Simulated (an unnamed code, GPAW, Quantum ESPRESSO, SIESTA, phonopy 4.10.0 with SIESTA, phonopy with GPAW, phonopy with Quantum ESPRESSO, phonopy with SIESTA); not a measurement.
# BiP (F-43m): frozen phonons in the unit cell, part 2 of 2

Wanted: relaxed cell and Γ modes of BiP (F-43m), from more than one program.

Quantum ESPRESSO 7.5; DFT LDA, scalar-relativistic, plane waves, JTH PAW pseudopotentials (first level; the others are named where they enter).

So far, highest optical zone-centre mode (no LO-TO term) (cm⁻¹): step 5 (force constants by phonopy, Quantum ESPRESSO LDA (own cell)) 230; step 8 (from forces to phonons, GPAW LDA (own cell)) 228; step 12 (force constants by phonopy, SIESTA LDA DZP (own cell)) 249.

The structure was built from a prototype and need not be the compound's stable phase.

### 14. Displaced cells, SIESTA LDA TZP

Strictly confined atomic orbitals (TZP) keep the basis small; forces then carry an error of the basis and a ripple from the real-space grid.

This step: DFT LDA, numerical atomic orbitals (TZP), PseudoDojo norm-conserving pseudopotentials converted to PSML (SIESTA 5.4.2).

forces.py

```python
import os
import numpy as np
from ase.io import read, write
from ase.units import Rydberg
from ase.calculators.siesta import Siesta
from ase.calculators.siesta.parameters import Species
from glob import glob

def calculator(label):
    return Siesta(label='siesta', directory=label, command='mpirun -n 4 siesta < PREFIX.fdf > PREFIX.out', xc='PW92', basis_set='TZP',
                  energy_shift=0.002 * Rydberg, mesh_cutoff=800 * Rydberg, spin='non-polarized', pseudo_path=os.path.abspath('pseudo'), symlink_pseudos=True,
                  species=[Species(symbol=e, basis_set='TZP', pseudopotential=e + '.psml') for e in ['Bi', 'P']],
                  fdf_arguments={'kgrid.MonkhorstPack': ['12 0 0 0.0', '0 12 0 0.0', '0 0 12 0.0'], 'SCF.DM.Tolerance': 1e-6, 'MaxSCFIterations': 200, 'SCF.MustConverge': True,
                                 'ElectronicTemperature': '0.1 eV', 'SCF.Mixer.Weight': 0.2, 'SCF.Mixer.History': 8, 'Diag.ParallelOverK': True,
                                 'Grid.CellSampling': ['0.5 0.5 0.0', '0.5 0.0 0.5', '0.0 0.5 0.5']})

forces = []
for name in sorted(glob('POSCAR-*')):
    atoms = read(name, format='vasp')
    atoms.calc = calculator(name.replace('POSCAR', 'disp'))
    forces.append(atoms.get_forces())
    print(name, 'energy', round(atoms.get_potential_energy(), 6), 'eV  largest force', round(float(abs(forces[-1]).max()), 5), 'eV/A', flush=True)
np.save('forces.npy', np.array(forces))
```

POSCAR

```
Bi P 
 1.0000000000000000
     0.0000000000000000    3.1737410999999995    3.1737411000000004
     3.1737411000000000    0.0000000000000000    3.1737411000000000
     3.1737411000000000    3.1737410999999991    0.0000000000000000
 Bi  P  
   1   1
Direct
  0.0000000000000000  0.0000000000000000  0.0000000000000000
  0.2499999999999999  0.2500000000000001  0.2500000000000000
```

displace.py

```python
import phonopy
from phonopy.interface.calculator import read_crystal_structure, write_supercells_with_displacements

cell, info = read_crystal_structure('POSCAR', interface_mode='vasp')
ph = phonopy.Phonopy(cell, supercell_matrix=[1, 1, 1], primitive_matrix='P')
ph.generate_displacements(distance=0.03)
write_supercells_with_displacements('vasp', ph.supercell, ph.supercells_with_displacements)
ph.save('phonopy_disp.yaml')
print(len(ph.supercells_with_displacements), 'displaced supercells of', len(ph.supercell), 'atoms')
```

Run with:

```sh
$ python displace.py
$ python forces.py
```

Hardware: 4 MPI ranks of Intel Xeon at 2.70GHz, shared host.

Worked out from the results:

```
net force left over, by displaced cell : 1.50e-4, 1.60e-4 eV/Å
```

The largest force component is 0.12 eV/Å.

### 15. From forces to phonons, SIESTA LDA TZP

phonons.py

```python
import numpy as np
import phonopy

ph = phonopy.load('phonopy_disp.yaml', produce_fc=False, is_nac=False)
f = np.load('forces.npy')
ph.forces = f - f.mean(axis=1, keepdims=True)
ph.produce_force_constants()
ph.symmetrize_force_constants()
ph.run_qpoints([[0, 0, 0]])
print('THz', np.round(ph.qpoints.frequencies[0], 3))
ph.set_irreps([0, 0, 0], degeneracy_tolerance=0.05)
ph.show_irreps()
```

Run with:

```sh
$ python phonons.py
```

Numbers from this step:

| Property | Result |
| --- | --- |
| highest optical zone-centre mode (no LO-TO term) | 240.9 cm⁻¹ |
| lowest optical zone-centre mode | 240.9 cm⁻¹ |

No LO-TO term; unit eigenvectors of the mass-weighted matrix. Modes at Γ, with each element's share of the kinetic energy:

```
mode  frequency (cm⁻¹)  symmetry  Bi %  P %
   1               0.0        T2    87   13
   2               0.0        T2    87   13
   3               0.0        T2    87   13
   4             240.9        T2    13   87
   5             240.9        T2    13   87
   6             240.9        T2    13   87
```

The highest optical mode goes from 230 cm⁻¹ in the first level to 241 cm⁻¹ in the same cell.

### 16. Side by side: Quantum ESPRESSO LDA JTH PAW 40 (own cell) and SIESTA LDA TZP

The SIESTA run has an energy shift of 0.002 Ry.

Worked out from the results:

* root-mean-square difference: 10.81 cm⁻¹
* largest difference: 10.81 cm⁻¹

Optical modes, paired by symmetry label. Frequencies side by side, by row:

```
q (reciprocal lattice)  mode  Quantum ESPRESSO LDA JTH PAW 40 (own cell) (cm⁻¹)  SIESTA LDA TZP (cm⁻¹)
                 0 0 0     4                                              230.1                  240.9
                 0 0 0     5                                              230.1                  240.9
                 0 0 0     6                                              230.1                  240.9
```

The largest difference on the solved modes is 10.8 cm⁻¹, 4.7 % of the first level's highest frequency, on a mode that goes from 230 to 241 cm⁻¹.

### 17. The ladder

Results are set side by side.

Optical modes at the zone centre, no LO-TO term. Levels:

```csv
level,volume (Å³/atom),highest (cm⁻¹),median (cm⁻¹),lowest optical (cm⁻¹),imaginary modes
Quantum ESPRESSO LDA JTH PAW 40 (own cell),31.97,230.1,230.1,230.1,0
GPAW LDA 600 (own cell),32.07,228,228,228,0
SIESTA LDA DZP (own cell),31.05,248.9,248.9,248.9,0
SIESTA LDA TZP,31.97,240.9,240.9,240.9,0
```

The highest mode spans 228.0 to 248.9 cm⁻¹ over the rows.

### 18. Outcome

```
space group after relaxation                                                : F-43m
highest and lowest optical mode, Quantum ESPRESSO LDA JTH PAW 40 (own cell) : 230 and 230 cm⁻¹
highest and lowest optical mode, GPAW LDA 600 (own cell)                    : 228 and 228 cm⁻¹
highest and lowest optical mode, SIESTA LDA DZP (own cell)                  : 249 and 249 cm⁻¹
highest and lowest optical mode, SIESTA LDA TZP                             : 241 and 241 cm⁻¹
highest optical zone-centre mode (no LO-TO term) (first level)              : 230.1 cm⁻¹
```

With Quantum ESPRESSO LDA the optical modes of BiP at the zone centre lie at 230 cm⁻¹, so it is stable at Γ. In the first level's cell, SIESTA LDA TZP misses Quantum ESPRESSO LDA JTH PAW 40 by 4.7 % of its highest frequency (root mean square). Each in its own relaxed cell, GPAW LDA 600 misses Quantum ESPRESSO LDA JTH PAW 40 by 0.92 %, and SIESTA LDA DZP, the farthest, misses it by 8.2 % of its highest frequency (root mean square). Of the further levels SIESTA LDA DZP (own cell) and SIESTA LDA TZP stand closest, 3.5 % apart by the same measure. Where modes are paired by rank, a crossing of modes can hide larger changes than these shares show. No row of the table has an imaginary mode at the zone centre; other wavevectors were not solved. These are harmonic frequencies at zero temperature: anharmonic shifts and linewidths and thermal expansion are left out. Spin-orbit coupling is left out, which can matter for the heavy elements here. The functional closes or nearly closes the gap here, so the crystal was run with smearing as for a metal, whatever it is in nature. The unnamed code's run uses PAW files made for PBE under another functional. The structure is a hypothetical one, built on a prototype. The electrons are smeared by 0.1 eV in the forces, which acts like an electron temperature; in a metal or semimetal, modes can move by several per cent with it and with the k mesh.

[Host names and launcher messages were left out of these logs when they were recorded.]

[Logs are printed without paths, hosts, clocks, repeated set-up lines and the standing remarks that a program may print on its own settings, such as how far it seeks lower states.]

[Hosts, paths, dates, database ids (printed as entryN), source tags and the programs' standing remarks are cut or masked in the printed files.]
